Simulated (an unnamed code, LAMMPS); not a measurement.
# Molecular dynamics of amorphous 62In2O3-38SiO2 (mol %) (89 atoms), part 2 of 2

Aim: follow amorphous 62In2O3-38SiO2 (mol %) (89 atoms) for a short time with forces from DFT, then look at structure and electrons in the last frame.

unnamed code; Kohn-Sham DFT, PBEsol, PAW (set soft_2), plane waves.

The cell: 26 In, 8 Si and 55 O. The quench rate of 50 K/ps is many orders above laboratory rates. The network of bonds at the start is that of the classical potential that made the cell. Sampling is at Γ alone, for a cell whose shortest periodic width is 11 Å.

So far. Step 4 (Dynamics at 300 K): Over the second half of 130 fs the temperature averages 261 K with swings of 8 K r.m.s. The conserved energy stays within 0.030 meV/atom, peak to peak. From first frame to last O has the largest mean square displacement, 0.061 Å² at the end; the farthest move is 0.58 Å. The count of bonds goes from 171 in the first frame to 173 in the last, by one set of cutoffs: 3 pairs passed out of them and 5 came within. The run spans 0.13 ps, too short for its means to be equilibrium values.

### 6. Single point at the last frame (continued)

Electrostatic potential energy in the ab plane at fractional z = 0.537, with atoms of In and Si and O within 0.2 Å of it. With pseudopotentials it is smooth inside the atoms' cores, unlike the true potential.

Ten even steps from '_' (-35 eV) to '@' (13 eV), each cell a mean:
```
--%%%%%%%%%%%%@@@@@@@@@@@@@@@@%%##==----++%%@@@@@@@@@@==____
==**##%%##++##@@@@@@@@@@@@%%@@%%==..____::**%%@@@@@@@@##--::
____--**..__..##@@@@@@%%==::++%%==______..++%%@@@@@@@@%%##--
______++..__..##@@@@@@##::__--%%**--....==##@@@@@@@@@@%%**..
____--####**##@@@@@@@@%%**++%%@@%%######%%@@@@@@@@@@@@%%##--
****##%%@@@@@@@@@@%%**++**%%@@@@@@@@@@@@@@@@@@@@@@@@@@@@%%##
@@%%@@@@@@@@@@@@##==..__..++%%@@@@@@@@@@@@@@@@@@@@@@@@@@@@@@
@@@@@@@@@@@@@@%%**::______::##@@@@@@@@@@@@@@@@@@%%%%@@@@@@@@
@@@@@@@@@@@@@@%%##--______--##@@@@@@@@@@@@@@@@%%%%%%@@@@@@@@
@@@@@@@@@@++--++%%##==--==**##%%@@@@@@@@@@@@@@%%%%%%@@@@@@@@
@@@@@@@@##..__..##@@%%%%%%##--++@@@@@@@@@@@@@@%%%%@@@@@@@@@@
@@%%%%@@%%::__--%%@@@@@@%%##++**@@@@@@@@@@@@@@@@@@@@@@@@@@@@
**++++##%%%%%%@@@@@@@@%%######%%@@@@@@@@%%%%####%%@@@@@@@@%%
::____::**%%@@@@@@@@@@##++--==##%%@@@@%%**--::--**%%@@@@%%**
________++%%@@@@@@@@%%##==..--**%%@@%%##::______--##%%@@%%==
..____::**%%@@@@@@@@@@%%**++**##%%@@%%##::______--##%%@@%%++
++====**%%@@@@@@@@@@@@@@%%%%%%@@@@@@@@%%++::..--**%%@@@@@@%%
%%%%%%%%@@@@@@@@@@@@@@@@@@@@@@@@@@@@@@@@%%######%%%%@@@@@@@@
@@@@@@@@@@@@@@@@@@@@@@@@@@@@@@@@@@@@@@@@@@@@@@%%****%%@@@@@@
@@@@@@%%%%@@@@@@@@@@@@@@@@@@@@@@@@@@@@@@@@@@@@%%****%%%%%%@@
@@@@%%######%%%%@@@@@@@@@@@@@@@@@@@@@@@@@@@@@@@@%%%%####%%%%
@@%%%%++====**%%@@@@@@@@@@@@@@@@@@@@@@@@@@@@@@@@%%%%####%%%%
@@%%##++----++##%%@@@@@@@@@@@@@@@@@@@@@@@@@@@@@@@@%%%%%%##%%
++%%%%**++++##%%@@@@@@@@@@@@@@@@@@%%%%%%%%@@@@@@@@@@@@++....
```
Columns run along a (10.8 Å; values clipped at the 3rd and 97th percentile), rows up along b (10.8 Å). Atoms in or near the plane, at fractional coordinates: In at (0.37, 0.67), In at (0.05, 0.38), In at (0.62, 0.90), In at (0.74, 0.36), Si at (0.03, 0.84), O at (0.21, 0.54), O at (0.96, 0.98), O at (0.18, 0.87).

ELF in the ab plane at fractional z = 0.537, with atoms of In and Si and O within 0.2 Å of it. It is the smooth field of the valence electrons, not physical close to the nuclei.

Values, 13 rows by 16 columns, each cell a mean:
```
0.68 0.23 0.43 0.50 0.18 0.12 0.48 0.41 0.15 0.16 0.15 0.18 0.05 0.22 0.75 0.63
0.29 0.54 0.67 0.74 0.40 0.32 0.83 0.79 0.31 0.10 0.08 0.20 0.07 0.06 0.35 0.52
0.37 0.37 0.64 0.69 0.22 0.20 0.58 0.66 0.27 0.14 0.21 0.23 0.11 0.02 0.13 0.39
0.67 0.22 0.08 0.08 0.13 0.15 0.12 0.19 0.06 0.07 0.22 0.18 0.08 0.05 0.20 0.61
0.26 0.08 0.31 0.45 0.22 0.10 0.07 0.21 0.22 0.05 0.03 0.09 0.13 0.10 0.08 0.27
0.03 0.20 0.73 0.63 0.63 0.17 0.27 0.68 0.78 0.30 0.03 0.21 0.32 0.15 0.04 0.03
0.13 0.18 0.55 0.75 0.62 0.10 0.32 0.69 0.69 0.19 0.05 0.10 0.15 0.07 0.05 0.10
0.11 0.10 0.17 0.17 0.07 0.09 0.34 0.31 0.18 0.08 0.14 0.14 0.16 0.14 0.07 0.15
0.15 0.13 0.14 0.05 0.02 0.09 0.45 0.42 0.21 0.30 0.18 0.10 0.10 0.15 0.10 0.15
0.14 0.27 0.21 0.05 0.01 0.02 0.09 0.08 0.14 0.26 0.10 0.18 0.35 0.42 0.16 0.06
0.24 0.61 0.51 0.16 0.03 0.03 0.01 0.00 0.01 0.02 0.02 0.22 0.68 0.71 0.32 0.07
0.11 0.21 0.21 0.18 0.07 0.03 0.01 0.00 0.02 0.04 0.02 0.04 0.22 0.22 0.13 0.13
0.53 0.15 0.21 0.19 0.08 0.01 0.02 0.02 0.06 0.11 0.09 0.06 0.04 0.12 0.51 0.69
```
Columns run along a (10.8 Å), rows up along b (10.8 Å). Atoms in or near the plane, at fractional coordinates: In at (0.37, 0.67), In at (0.05, 0.38), In at (0.62, 0.90), In at (0.74, 0.36), Si at (0.03, 0.84), O at (0.21, 0.54), O at (0.96, 0.98), O at (0.18, 0.87).

Mean Löwdin charges: In +1.16, O -0.73, Si +1.65 e (they miss 0.52 % of the electrons, so they add up to more than the cell's charge). The largest share in the top eV of filled states is O p (96 % of the projected weight), and in the lowest eV of empty states In s (58 % of the projected weight).

The surroundings of O50, which has 4 bonded neighbours where the commonest count for O is 3, nearest first, numbered as they follow in the input and with coordinates relative to it.

```csv
atom,x,y,z,distance (Å),bonds,Löwdin charge (e),Fx,Fy,Fz (eV/Å)
O50,0.00,0.00,0.00,0.00,4,-0.73,-0.58,-0.24,-0.08
In11,-0.94,0.65,-1.79,2.12,5,1.18,0.25,0.10,0.78
In2,1.78,1.37,0.01,2.24,5,1.21,-1.18,1.29,0.42
In14,-1.64,-1.74,0.11,2.40,5,1.17,0.97,0.01,0.10
In13,0.12,-0.21,2.53,2.54,6,1.14,0.72,0.00,-0.27
O78,1.29,-1.82,1.53,2.71,3,-0.74,-0.81,-0.44,0.79
O82,0.97,1.78,-1.89,2.77,3,-0.72,-0.38,-0.24,-0.92
O76,-1.86,0.29,2.04,2.78,2,-0.75,1.15,-1.88,-0.79
O77,-0.50,-2.39,-1.53,2.88,2,-0.75,0.72,0.23,-0.30
```

The column of bonds counts only the pairs O-In within 2.77 Å, O-Si within 2.12 Å; other neighbours, such as metal atoms beside each other in a compound, aren't counted, and periodic images can show an atom twice.

### 7. Outcome

| Quantity | Value |
| --- | --- |
| mean temperature, second half | 260.7 K |
| temperature swing, second half | 7.715 K |
| slope of the conserved energy against time, by least squares | 0.023 meV/atom/ps |
| free energy per atom | -2016.7931 eV/atom |
| pressure | -5.303 GPa |
| r.m.s. force component | 0.5681 eV/Å |
| gap (highest filled to lowest empty level) | 0.5705 eV |
| wall time of the 3 DFT runs | 35 min |

What this shows: Over the second half of 130 fs the temperature averages 261 K with swings of 8 K r.m.s. The conserved energy stays within 0.030 meV/atom, peak to peak. The count of bonds goes from 171 in the first frame to 173 in the last, by one set of cutoffs: 3 pairs passed out of them and 5 came within. The run spans 0.13 ps, too short for its means to be equilibrium values. With the cutoffs above, 58 % of In atoms have 5, 67 % of O atoms have 3 and all Si atoms have 4 bonded neighbours. Filled and empty levels are parted by 0.571 eV (at Γ alone); a semilocal functional tends to put such gaps too low. In a disordered cell it changes from sample to sample, and tail or defect levels can set it.

Caveats: The network of bonds at the start is that of the classical potential that made the cell; in DFT 3 of its 171 bonded pairs passed out of the cutoffs and 5 came within them. The pressure of -5.3 GPa is that of one thermal frame at a volume set beforehand, without the kinetic term.

Measured cost of this study's runs, whether or not they are used above (In26Si8O55, 89 atoms), on shared hosts:

| program | run | level | k-mesh | cutoff | hardware | wall time |
| --- | --- | --- | --- | --- | --- | --- |
| unnamed code | SCF | PBEsol | 1×1×1 | 420 eV | 4 threads of Arm Neoverse N1 | 33 s |
| unnamed code | dynamics of 130 steps | PBEsol | 1×1×1 | 420 eV | 4 threads of Arm Neoverse N1 | 34 min |
| unnamed code | SCF and DOS | PBEsol | 1×1×1 | 420 eV | 4 threads of Arm Neoverse N1 | 51 s |

[Logs are printed without paths, hosts, clocks, repeated set-up lines and the standing remarks that a program may print on its own settings, such as how far it seeks lower states.]

[Hosts, paths, dates, database ids (printed as entryN), source tags and the programs' standing remarks are cut or masked in the printed files.]
